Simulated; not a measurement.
# Converging the field response of a BaCeO3 (001), CeO2 faces film

Aim: a convergence study of the equivalent conductor thickness of a BaCeO3 (001), CeO2 faces film, with the cost of each setting.

Program: an electronic-structure code. Level of theory: plane-wave DFT, PBE, built-in PAW, in the first sound run; inputs show where later runs differ. Results are calculated unless marked as measured.

Most raw output is cut from this account.

### 1. The starting structure

The cell holds 13 atoms: 3 Ce, 8 O and 2 Ba. Its edges and angles: a = 4.440 Å, b = 4.440 Å, c = 26.880 Å, α = 90.0°, β = 90.0°, γ = 90.0°. It derives from BaCeO3 (perovskite BaCeO3). Vacuum lies along c.

### 2. Run, setting first choice

The first choice: the default cutoff of 420 eV, a 6×6×1 mesh, 18 Å of vacuum, 0.1 V/Å and a tight threshold. Each later run changes one input against this one; other functionals and files bring their own cutoffs.

Contents of input.yaml:

```yaml
crystal:
  lattice:
    - [4.44, 0.0, 0.0]
    - [0.0, 4.44, 0.0]
    - [0.0, 0.0, 26.88]
  atoms:
    - { symbol: Ce, position: [0.5, 0.5, 0.3348214286] }
    - { symbol: O, position: [0.0, 0.5, 0.3348214286] }
    - { symbol: O, position: [0.5, 0.0, 0.3348214286] }
    - { symbol: Ba, position: [0.0, 0.0, 0.4174107143] }
    - { symbol: O, position: [0.5, 0.5, 0.4174107143] }
    - { symbol: Ce, position: [0.5, 0.5, 0.5] }
    - { symbol: O, position: [0.0, 0.5, 0.5] }
    - { symbol: O, position: [0.5, 0.0, 0.5] }
    - { symbol: Ba, position: [0.0, 0.0, 0.5825892857] }
    - { symbol: O, position: [0.5, 0.5, 0.5825892857] }
    - { symbol: Ce, position: [0.5, 0.5, 0.6651785714] }
    - { symbol: O, position: [0.0, 0.5, 0.6651785714] }
    - { symbol: O, position: [0.5, 0.0, 0.6651785714] }
kpoints:
  mp_grid: { grid: [6, 6, 1] }
hamiltonian:
  xc: pbe
scf:
  occupations: { method: fixed }
  convergence: { dr2_threshold: 1.0e-10 }
efield:
  axis: 3
  dipole_correction: true
  ramp_position: 0.97
  ramp_width: 0.06
  amplitude: 0.1
output:
  write_potential: true
  write_density: true
  volumetric_format: npy
```

Launch:

```
$ dft run input.yaml --threads 4 --pin off --max-ram 6144MiB --backend cpu --events-out ev --progress --plain --runs-dir out
```

Run time: 14 s. Hardware: 4 threads of Intel Xeon Platinum 8488C (Sapphire Rapids), shared host; peak memory 1.3 GiB.

Numbers from this step:

* gap on the k-mesh: 1.708 eV
* dipole along the normal: 0.1018 e·Å
* equivalent conductor thickness p/(ε₀AE): 9.343 Å

Running mean over 4.44 Å of the planar mean, with the applied field; the ramp of the sawtooth is left out. The electron's electrostatic potential energy less the highest filled level by z:

```
z (Å)  electron's electrostatic potential energy less the highest filled level (eV)
  3.5                                                                          3.93
  4.0                                                                          3.98
  4.5                                                                          4.03
  5.0                                                                          4.06
  5.5                                                                          4.07
  6.0                                                                          3.89
  6.5                                                                          3.00
  7.0                                                                          1.40
  7.5                                                                         0.307
  8.0                                                                        -0.175
  8.5                                                                        -0.830
  9.0                                                                         -2.04
  9.5                                                                         -3.23
 10.0                                                                         -3.87
 10.5                                                                         -4.11
 11.0                                                                         -4.21
 11.5                                                                         -4.26
 12.0                                                                         -4.28
 12.5                                                                         -4.28
 13.0                                                                         -4.28
 13.5                                                                         -4.27
 14.0                                                                         -4.26
 14.5                                                                         -4.24
 15.0                                                                         -4.21
 15.5                                                                         -4.17
 16.0                                                                         -4.10
 16.5                                                                         -3.95
 17.0                                                                         -3.63
 17.5                                                                         -2.83
 18.0                                                                         -1.52
 18.5                                                                        -0.384
 19.0                                                                         0.221
 19.5                                                                         0.838
 20.0                                                                          2.21
 20.5                                                                          3.81
 21.0                                                                          4.56
 21.5                                                                          4.76
 22.0                                                                          4.84
 22.5                                                                          4.89
 23.0                                                                          4.94
 23.5                                                                          4.99
```

The dipole corresponds to a conductor 9.343 Å thick.

### 3. Single point, box 26.9 Å

input.yaml, as its differences from that of step 2:

```diff
@@ -32,2 +32,4 @@
   amplitude: 0.1
+basis:
+  ecutwfc: "250 eV"
 output:
```

It took 7.1 s on 4 threads; peak memory 0.81 GiB; 25 s of CPU time.

The dipole corresponds to a conductor 9.369 Å thick, +0.29 % from the first choice, at 0.48 times its CPU time.

### 4. Run, box 26.9 Å

input.yaml, as its differences from that of step 3:

```diff
@@ -33,3 +33,3 @@
 basis:
-  ecutwfc: "250 eV"
+  ecutwfc: "330 eV"
 output:
```

The job ended after 9.9 s (4 threads; peak memory 1 GiB).

The dipole corresponds to a conductor 9.343 Å thick, +0.00 % from the first choice, at 0.73 times its CPU time.

### 5. Single point, box 26.9 Å (run 2)

input.yaml, as its differences from that of step 4:

```diff
@@ -33,3 +33,3 @@
 basis:
-  ecutwfc: "330 eV"
+  ecutwfc: "600 eV"
 output:
```

It took 23 s on 4 threads; peak memory 1.9 GiB.

The dipole corresponds to a conductor 9.343 Å thick, +0.00 % from the first choice, at 1.7 times its CPU time.

### 6. Run, box 26.9 Å (run 2)

input.yaml, as its differences from that of step 5:

```diff
@@ -20,3 +20,3 @@
 kpoints:
-  mp_grid: { grid: [6, 6, 1] }
+  mp_grid: { grid: [1, 1, 1] }
 hamiltonian:
@@ -32,4 +32,2 @@
   amplitude: 0.1
-basis:
-  ecutwfc: "600 eV"
 output:
```

Elapsed: 1.8 s, on 4 threads; peak memory 0.61 GiB.

The dipole corresponds to a conductor 9.752 Å thick, +4.38 % from the first choice, at 0.11 times its CPU time.

### 7. Single point, box 26.9 Å (run 3)

input.yaml, as its differences from that of step 6:

```diff
@@ -20,3 +20,3 @@
 kpoints:
-  mp_grid: { grid: [1, 1, 1] }
+  mp_grid: { grid: [2, 2, 1] }
 hamiltonian:
```

Run time: 3.3 s. Hardware: 4 threads; peak memory 1 GiB; 12 s of CPU time.

The dipole corresponds to a conductor 9.327 Å thick, -0.17 % from the first choice, at 0.23 times its CPU time.

### 8. Run, box 26.9 Å (run 3)

input.yaml, as its differences from that of step 7:

```diff
@@ -20,3 +20,3 @@
 kpoints:
-  mp_grid: { grid: [2, 2, 1] }
+  mp_grid: { grid: [3, 3, 1] }
 hamiltonian:
```

It took 5.1 s on 4 threads; peak memory 0.91 GiB.

The dipole corresponds to a conductor 9.337 Å thick, -0.06 % from the first choice, at 0.36 times its CPU time.

### 9. Single point, box 26.9 Å (run 4)

input.yaml, as its differences from that of step 8:

```diff
@@ -20,3 +20,3 @@
 kpoints:
-  mp_grid: { grid: [3, 3, 1] }
+  mp_grid: { grid: [12, 12, 1] }
 hamiltonian:
```

Elapsed: 42 s, on 4 threads; peak memory 1.7 GiB; 2.7 min of CPU time.

The dipole corresponds to a conductor 9.343 Å thick, -0.00 % from the first choice, at 3.1 times its CPU time.

### 10. Run, box 18.9 Å

The cell differs from the one that the last finished run ended in (c 26.880 → 18.880 Å).

input.yaml, the sections that differ from step 9:

```yaml
crystal:
  lattice:
    - [4.44, 0.0, 0.0]
    - [0.0, 4.44, 0.0]
    - [0.0, 0.0, 18.88]
  atoms:
    - { symbol: Ce, position: [0.5, 0.5, 0.2648305085] }
    - { symbol: O, position: [0.0, 0.5, 0.2648305085] }
    - { symbol: O, position: [0.5, 0.0, 0.2648305085] }
    - { symbol: Ba, position: [0.0, 0.0, 0.3824152542] }
    - { symbol: O, position: [0.5, 0.5, 0.3824152542] }
    - { symbol: Ce, position: [0.5, 0.5, 0.5] }
    - { symbol: O, position: [0.0, 0.5, 0.5] }
    - { symbol: O, position: [0.5, 0.0, 0.5] }
    - { symbol: Ba, position: [0.0, 0.0, 0.6175847458] }
    - { symbol: O, position: [0.5, 0.5, 0.6175847458] }
    - { symbol: Ce, position: [0.5, 0.5, 0.7351694915] }
    - { symbol: O, position: [0.0, 0.5, 0.7351694915] }
    - { symbol: O, position: [0.5, 0.0, 0.7351694915] }
kpoints:
  mp_grid: { grid: [6, 6, 1] }
# hamiltonian, scf, efield, output: as in step 9
```

Wall time 10 s (4 threads); peak memory 1 GiB.

The dipole corresponds to a conductor 9.337 Å thick, -0.06 % from the first choice, at 0.75 times its CPU time.

### 11. Run, box 22.9 Å

The cell differs from the one that the last finished run ended in (c 18.880 → 22.880 Å).

input.yaml, the sections that differ from step 10:

```yaml
crystal:
  lattice:
    - [4.44, 0.0, 0.0]
    - [0.0, 4.44, 0.0]
    - [0.0, 0.0, 22.88]
  atoms:
    - { symbol: Ce, position: [0.5, 0.5, 0.3059440559] }
    - { symbol: O, position: [0.0, 0.5, 0.3059440559] }
    - { symbol: O, position: [0.5, 0.0, 0.3059440559] }
    - { symbol: Ba, position: [0.0, 0.0, 0.402972028] }
    - { symbol: O, position: [0.5, 0.5, 0.402972028] }
    - { symbol: Ce, position: [0.5, 0.5, 0.5] }
    - { symbol: O, position: [0.0, 0.5, 0.5] }
    - { symbol: O, position: [0.5, 0.0, 0.5] }
    - { symbol: Ba, position: [0.0, 0.0, 0.597027972] }
    - { symbol: O, position: [0.5, 0.5, 0.597027972] }
    - { symbol: Ce, position: [0.5, 0.5, 0.6940559441] }
    - { symbol: O, position: [0.0, 0.5, 0.6940559441] }
    - { symbol: O, position: [0.5, 0.0, 0.6940559441] }
# kpoints, hamiltonian, scf, efield, output: as in step 10
```

The job ended after 12 s (4 threads; peak memory 1.2 GiB; 46 s of CPU time).

The dipole corresponds to a conductor 9.343 Å thick, +0.00 % from the first choice, at 0.89 times its CPU time.

### 12. Single point, box 34.9 Å

The cell differs from the one that the last finished run ended in (c 22.880 → 34.880 Å).

input.yaml, the sections that differ from step 11:

```yaml
crystal:
  lattice:
    - [4.44, 0.0, 0.0]
    - [0.0, 4.44, 0.0]
    - [0.0, 0.0, 34.88]
  atoms:
    - { symbol: Ce, position: [0.5, 0.5, 0.372706422] }
    - { symbol: O, position: [0.0, 0.5, 0.372706422] }
    - { symbol: O, position: [0.5, 0.0, 0.372706422] }
    - { symbol: Ba, position: [0.0, 0.0, 0.436353211] }
    - { symbol: O, position: [0.5, 0.5, 0.436353211] }
    - { symbol: Ce, position: [0.5, 0.5, 0.5] }
    - { symbol: O, position: [0.0, 0.5, 0.5] }
    - { symbol: O, position: [0.5, 0.0, 0.5] }
    - { symbol: Ba, position: [0.0, 0.0, 0.563646789] }
    - { symbol: O, position: [0.5, 0.5, 0.563646789] }
    - { symbol: Ce, position: [0.5, 0.5, 0.627293578] }
    - { symbol: O, position: [0.0, 0.5, 0.627293578] }
    - { symbol: O, position: [0.5, 0.0, 0.627293578] }
# kpoints, hamiltonian, scf, efield, output: as in step 11
```

Wall time 17 s (4 threads); peak memory 1.5 GiB; 64 s of CPU time.

The dipole corresponds to a conductor 9.342 Å thick, -0.00 % from the first choice, at 1.2 times its CPU time.

### 13. Run, box 26.9 Å (run 4)

Contents of input.yaml:

```yaml
crystal:
  lattice:
    - [4.44, 0.0, 0.0]
    - [0.0, 4.44, 0.0]
    - [0.0, 0.0, 26.88]
  atoms:
    - { symbol: Ce, position: [0.5, 0.5, 0.3348214286] }
    - { symbol: O, position: [0.0, 0.5, 0.3348214286] }
    - { symbol: O, position: [0.5, 0.0, 0.3348214286] }
    - { symbol: Ba, position: [0.0, 0.0, 0.4174107143] }
    - { symbol: O, position: [0.5, 0.5, 0.4174107143] }
    - { symbol: Ce, position: [0.5, 0.5, 0.5] }
    - { symbol: O, position: [0.0, 0.5, 0.5] }
    - { symbol: O, position: [0.5, 0.0, 0.5] }
    - { symbol: Ba, position: [0.0, 0.0, 0.5825892857] }
    - { symbol: O, position: [0.5, 0.5, 0.5825892857] }
    - { symbol: Ce, position: [0.5, 0.5, 0.6651785714] }
    - { symbol: O, position: [0.0, 0.5, 0.6651785714] }
    - { symbol: O, position: [0.5, 0.0, 0.6651785714] }
kpoints:
  mp_grid: { grid: [6, 6, 1] }
hamiltonian:
  xc: pbe
scf:
  occupations: { method: fixed }
  convergence: { dr2_threshold: 1.0e-10 }
efield:
  axis: 3
  dipole_correction: true
  ramp_position: 0.97
  ramp_width: 0.06
  amplitude: 0.005
output:
  write_potential: true
  write_density: true
  volumetric_format: npy
```

Run time: 12 s. Hardware: 4 threads; peak memory 1.3 GiB.

The dipole corresponds to a conductor 9.343 Å thick, +0.00 % from the first choice, at 0.91 times its CPU time.

### 14. Run, box 26.9 Å (run 5)

input.yaml, as its differences from that of step 13:

```diff
@@ -31,3 +31,3 @@
   ramp_width: 0.06
-  amplitude: 0.005
+  amplitude: 0.03
 output:
```

It took 12 s on 4 threads; peak memory 1.3 GiB; 47 s of CPU time.

The dipole corresponds to a conductor 9.342 Å thick, -0.01 % from the first choice, at 0.90 times its CPU time.

### 15. Run, box 26.9 Å (run 6)

input.yaml, as its differences from that of step 14:

```diff
@@ -31,3 +31,3 @@
   ramp_width: 0.06
-  amplitude: 0.03
+  amplitude: 0.3
 output:
```

It took 14 s on 4 threads; peak memory 1.3 GiB.

The dipole corresponds to a conductor 9.348 Å thick, +0.05 % from the first choice, at 1.0 times its CPU time.

### 16. Run, box 26.9 Å (run 7)

input.yaml, as its differences from that of step 15:

```diff
@@ -25,3 +25,3 @@
   occupations: { method: fixed }
-  convergence: { dr2_threshold: 1.0e-10 }
+  convergence: { dr2_threshold: 0.0001 }
 efield:
@@ -31,3 +31,3 @@
   ramp_width: 0.06
-  amplitude: 0.3
+  amplitude: 0.1
 output:
```

It took 13 s on 4 threads; peak memory 1.3 GiB; 50 s of CPU time.

The dipole corresponds to a conductor 9.393 Å thick, +0.54 % from the first choice, at 0.96 times its CPU time.

[end of part 1 of 2]

[Logs are printed without paths, hosts, clocks, repeated set-up lines and the standing remarks that a program may print on its own settings, such as how far it seeks lower states.]

[Hosts, paths, dates, database ids (printed as entryN), source tags and the programs' standing remarks are cut or masked in the printed files.]

[Maps of the electrostatic potential energy from the program leave out the sawtooth potential of an applied field or a dipole correction, so their vacuum need not be flat; planar profiles and work functions include it.]
